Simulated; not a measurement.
# Band gap of PtSe2/PtSe2 (aligned bilayer) from density functionals to GW, part 2 of 2

What gap does each level of theory give for PtSe2/PtSe2 (aligned bilayer), and in what time?

Density functionals, hybrids and G0W0, plane waves, PAW. Known limits of the many-body steps: finite bands, screening cutoff and k mesh; no spin-orbit coupling in G0W0; no spin polarisation.

So far. Step 2 (PBE on the 6×6×1 mesh): Over mesh and path the gap is 0.824 eV, from k = (0.100, 0.100, 0.000) to k = (0.250, 0.000, 0.000). The least direct gap found is 1.001 eV, at k = (0.200, 0.000, 0.000). On the 6×6×1 mesh alone the same run gives 1.189 eV, so that mesh misses an edge of PBE: 1.189 − 0.824 = +0.365 eV. Step 3 (PBE+SOC on the 6×6×1 mesh): Over mesh and listed points the gap is 0.770 eV, from k = (0.100, 0.100, 0.000) to k = (0.250, 0.000, 0.000).

**4. HSE06 on the 6×6×1 mesh**

HSE06 mixes in a quarter of exact exchange at short range.

This step: DFT, HSE06, plane waves, PAW; PAW set soft_1.

Input file input.yaml:

```yaml
crystal:
  lattice:
    - [3.74, 0.0, 0.0]
    - [-1.87, 3.2389350102, 0.0]
    - [0.0, 0.0, 40.9]
  atoms:
    - { symbol: Pt, position: [0.0, 0.0, 0.4240343687] }
    - { symbol: Se, position: [0.3333333333, 0.6666666667, 0.4558646416] }
    - { symbol: Se, position: [0.6666666667, 0.3333333333, 0.3920899919] }
    - { symbol: Pt, position: [0.0, 0.0, 0.5759656313] }
    - { symbol: Se, position: [0.6666666667, 0.3333333333, 0.6079100081] }
    - { symbol: Se, position: [0.3333333333, 0.6666666667, 0.5441353584] }
  periodic: [true, true, false]
kpoints:
  mp_grid: { grid: [6, 6, 1] }
  band_path:
    path:
      - [0.0, 0.0, 0.0]
      - [0.5, 0.0, 0.0]
      - [0.3333333333, 0.3333333333, 0.0]
      - [0.1, 0.1, 0.0]
      - [0.25, 0.0, 0.0]
      - [0.2, 0.0, 0.0]
    npoints: 1
hamiltonian:
  xc: hse06
  pseudopotentials: { kind: paw, paw: { folder: soft_1 } }
scf:
  occupations: { method: fixed }
  n_extra_bands: 6
output:
  eigenvalues: true
```

The run is started by

```console
dft run input.yaml --threads 32 --pin off --max-ram 82944MiB --backend cuda --events-out ev --progress --plain --runs-dir out --devices 1 --max-vram 78GiB
```

Numbers of over 12 decimals in the logs are rounded to 6 here.

What it wrote:

```text
[...]
GPUs: using 1 of 1 available (devices: 1).
[...]
davidson cushion auto → on  (no smearing: the cushion is to keep the highest requested band from converging to the state above it; pin scf.eigensolver.cushion to override)
[...]
Crystal: 6 atoms, lattice volume = 495.447 Å³
Basis set: ecut = 420 eV, 9737 PW (Γ)
Bands: 56, of which v1, the nominal top of the filled ones, is band 50 counted from 1 (49 counted from 0)
[...]
k-point 0: bands = [... 46 lower, -6.2489, -6.2003, -6.1807, -6.1807, -2.6371, -2.6371, -2.5257, -2.5257, ... 2 higher]
  k-point 1: bands = [... 46 lower, -6.5529, -6.4171, -6.3524, -5.8188, -4.0818, -3.8433, -2.9440, -2.8285, ... 2 higher]
  k-point 2: bands = [... 46 lower, -7.3321, -7.2783, -7.1517, -6.6217, -4.0439, -3.4996, -2.9861, -2.8487, ... 2 higher]
  k-point 6: bands = [... 46 lower, -7.8893, -7.6617, -7.6232, -7.3761, -3.9446, -3.9341, -3.5801, -3.5302, ... 2 higher]
  the weakly bound empty levels are not read free of the cell's end (exact_exchange)
[key lines of the parts left out:]
Free energy (F): -46938.366239 eV
Fermi energy:    -5.818812 eV
```

It took 12 s on 1 × NVIDIA GB200 (shared by 2 runs) with 32 threads of Arm Neoverse V2, shared host; peak memory 2.6 GiB.

This step gave:

```
gap                             : 1.375 eV
valence top at                  : k = (0.100, 0.100, 0.000)
conduction bottom at            : k = (0.250, 0.000, 0.000)
least direct gap                : 1.545 eV
ionisation potential (top face) : 5.796 eV
electron affinity (top face)    : 4.422 eV
exact-exchange fraction         : 0.25
```

Over mesh and listed points the gap is 1.375 eV, from k = (0.100, 0.100, 0.000) to k = (0.250, 0.000, 0.000). The least direct gap found is 1.545 eV, at k = (0.200, 0.000, 0.000). On the 6×6×1 mesh alone the same run gives 1.737 eV, so that mesh misses an edge of HSE06: 1.737 − 1.375 = +0.362 eV. HSE06 against PBE: 1.375 − 0.824 = +0.551 eV, with the same mesh, files and cutoff, and both edges at the same k points.

**5. G0W0@PBE, 6×6×1 mesh, 284 empty bands, screening to 52 eV, PAW set soft_1 files**

G0W0 replaces the xc potential by a self-energy built once from the orbitals of the start. Levels are corrected in the window of bands that the input names, at points of the mesh.

This step: G0W0 on PBE, plane waves, PAW; PAW set soft_1.

input.yaml: that of step 4 with these lines changed.

```diff
@@ -15,13 +15,4 @@
   mp_grid: { grid: [6, 6, 1] }
-  band_path:
-    path:
-      - [0.0, 0.0, 0.0]
-      - [0.5, 0.0, 0.0]
-      - [0.3333333333, 0.3333333333, 0.0]
-      - [0.1, 0.1, 0.0]
-      - [0.25, 0.0, 0.0]
-      - [0.2, 0.0, 0.0]
-    npoints: 1
 hamiltonian:
-  xc: hse06
+  xc: pbe
   pseudopotentials: { kind: paw, paw: { folder: soft_1 } }
@@ -29,4 +20,8 @@
   occupations: { method: fixed }
-  n_extra_bands: 6
-output:
-  eigenvalues: true
+  convergence: { dr2_threshold: 1.0e-10 }
+gw:
+  n_empty_bands: 284
+  ecut_chi: 52.0
+  qp_bands: [v2, c2]
+  qp_kpoints: band_edges
+  screening: { model: contour_deformation }
```

What it wrote:

```text
GPUs: using 1 of 1 available (devices: 1).
[...]
Crystal: 6 atoms, lattice volume = 495.447 Å³
Basis set: ecut = 420 eV, 9737 PW (Γ)
Bands: 60, of which v1, the nominal top of the filled ones, is band 50 counted from 1 (49 counted from 0)
Symmetry: 12 space group operations
[...]
k-points: 7 of 36 (time reversal used)
[...]
1    52     -3.9454   -16.2768    -2.3680   -19.3281  0.7206    -3.2378    -3.2621  root
[...]
6    49     -6.6705   -25.1184     3.7409   -21.3694  0.6879    -6.6785    -6.6785  root
     6    50     -6.4828   -24.9008     3.5002   -21.4315  0.6966    -6.4519    -6.4519  root
     6    51     -4.0899   -16.2565    -2.6230   -19.5769  0.7171    -3.3695    -3.3925  root
     6    52     -4.0847   -15.3559    -2.6382   -18.6402  0.7188    -3.4195    -3.4386  root
[key lines of the parts left out:]
SCF converged after 13 iterations
Free energy (F): -46928.098619 eV
Fermi energy:    -5.349502 eV
```

Wall time 9.5 s (1 × NVIDIA GB200 (shared by 2 runs) with 32 threads); peak memory 1.8 GiB; 31 s of CPU time.

This step gave:

| Property | Result |
| --- | --- |
| bands summed | 334 |
| plane waves in the screening matrix | 409 |
| G0W0 gap over the corrected points | 1.804 eV |
| k of the valence top | 0, 0.1667, 0 |
| k of the conduction bottom | 0, 0.1667, 0 |
| starting gap on the mesh | 1.189 eV |
| Z at the valence top | 0.7165 |
| Z at the conduction bottom | 0.7267 |
| least direct G0W0 gap over the corrected points | 1.804 eV |

Over 6 of 7 irreducible mesh points the G0W0 gap is 1.804 eV, direct, at k = (0.000, 0.167, 0.000). The PBE gap of this run on the mesh is 1.189 eV. The two states that bound the G0W0 gap lie that far apart at the start, so the correction of the gap is 1.804 − 1.189 = +0.615 eV.

**6. All levels together**

Each gap is the least one over the points named; times are wall times on shared hosts, not benchmarks. A G0W0 time includes the run's own self-consistent start. Runs with listed points see these and the mesh alone, so an edge that moves elsewhere is missed.

```csv
level,mesh,"files, cutoff","bands summed, screening",points,gap (eV),valence top,conduction bottom,least direct gap (eV),time
PBE,6×6×1,"soft_1 PAW, 420 eV",-,mesh and path,0.824,"(0.100, 0.100, 0.000)","(0.250, 0.000, 0.000)",1.001,2.5 s
PBE+SOC,6×6×1,"soft_1 PAW, 420 eV",-,mesh and listed points,0.770,"(0.100, 0.100, 0.000)","(0.250, 0.000, 0.000)",0.969,3.3 s
HSE06,6×6×1,"soft_1 PAW, 420 eV",-,mesh and listed points,1.375,"(0.100, 0.100, 0.000)","(0.250, 0.000, 0.000)",1.545,12 s
G0W0@PBE,6×6×1,"soft_1 PAW, 420 eV","334, 52 eV",6 of 7 irreducible mesh points,1.804,"(0.000, 0.167, 0.000)","(0.000, 0.167, 0.000)",1.804,9.5 s
```

**7. Outcome**

| Property | Result |
| --- | --- |
| PBE, over mesh and path | 0.824 eV |
| PBE+SOC, over mesh and listed points | 0.770 eV |
| HSE06, over mesh and listed points | 1.375 eV |
| G0W0@PBE, over 6 of 7 irreducible mesh points | 1.804 eV |
| known limits | finite bands, screening cutoff and k mesh; no spin-orbit coupling in G0W0; no spin polarisation |

What this shows: The rows run from 0.770 eV (PBE+SOC) to 1.804 eV (G0W0@PBE). They differ in the points over which the gap was sought as well as in level, so only pairs that share these are like for like. PBE+SOC against PBE: 0.770 − 0.824 = −0.054 eV, with the same mesh, set of files (read in its fully relativistic form for the spin-orbit run) and cutoff, and both edges at the same k points. The spin-orbit run sees mesh and listed points alone, so its gap is an upper bound: the coupling can move an edge off these points, the more so as this crystal has no centre of inversion, and the change over the zone, its sign included where it is small, is not known. HSE06 against PBE: 1.375 − 0.824 = +0.551 eV, with the same mesh, files and cutoff, and both edges at the same k points. G0W0@PBE moves the gap of its own start on the mesh by 1.804 − 1.189 = +0.615 eV, between the same two levels. Over mesh and path, PBE puts the valence top at k = (0.100, 0.100, 0.000) and conduction bottom at k = (0.250, 0.000, 0.000), where no G0W0 correction was computed. The G0W0 gap over the whole zone is therefore not known from this run; at its settings it can only be equal to or under the 1.804 eV found, and no correction is carried over from another point. For the start itself the gap is 0.824 eV over mesh and path and 1.189 eV on the mesh of the G0W0 run. What spin-orbit coupling does to the G0W0 levels was not computed, so no sum with the G0W0 gap is formed. For G0W0@PBE: no second run with other bands and screening cutoff is shown, so the distance to the basis limit is not known. The G0W0 runs are scalar-relativistic. The runs have no spin polarisation, and the cell holds Pt; whether a magnetic state lies lower is not shown here. Where d states form a band edge, one-shot GW is known to depend on its start; the orbital character of the edges was not analysed here. No pair of G0W0 runs that differ in the mesh alone is shown (6×6×1 is a supercell whose nearest images lie 22 Å apart), so the error from the mesh is not known here. G0W0 is shown with one set of atomic data (soft_1 PAW), so the error from the files is not known here.

[Paths, hosts, dates, memory and timing lines, banners, echoed tables and standing remarks are left out of the program output.]

[Logs are printed without paths, hosts, clocks, repeated set-up lines and the standing remarks that a program may print on its own settings, such as how far it seeks lower states.]

[Runs of the session that timed out or met a known fault of the program may be left out.]

[Cells called generated may have been cut or substituted from an entry of the Crystallography Open Database or the Materials Project.]

[Hosts, paths, dates, database ids (printed as entryN), source tags and the programs' standing remarks are cut or masked in the printed files.]
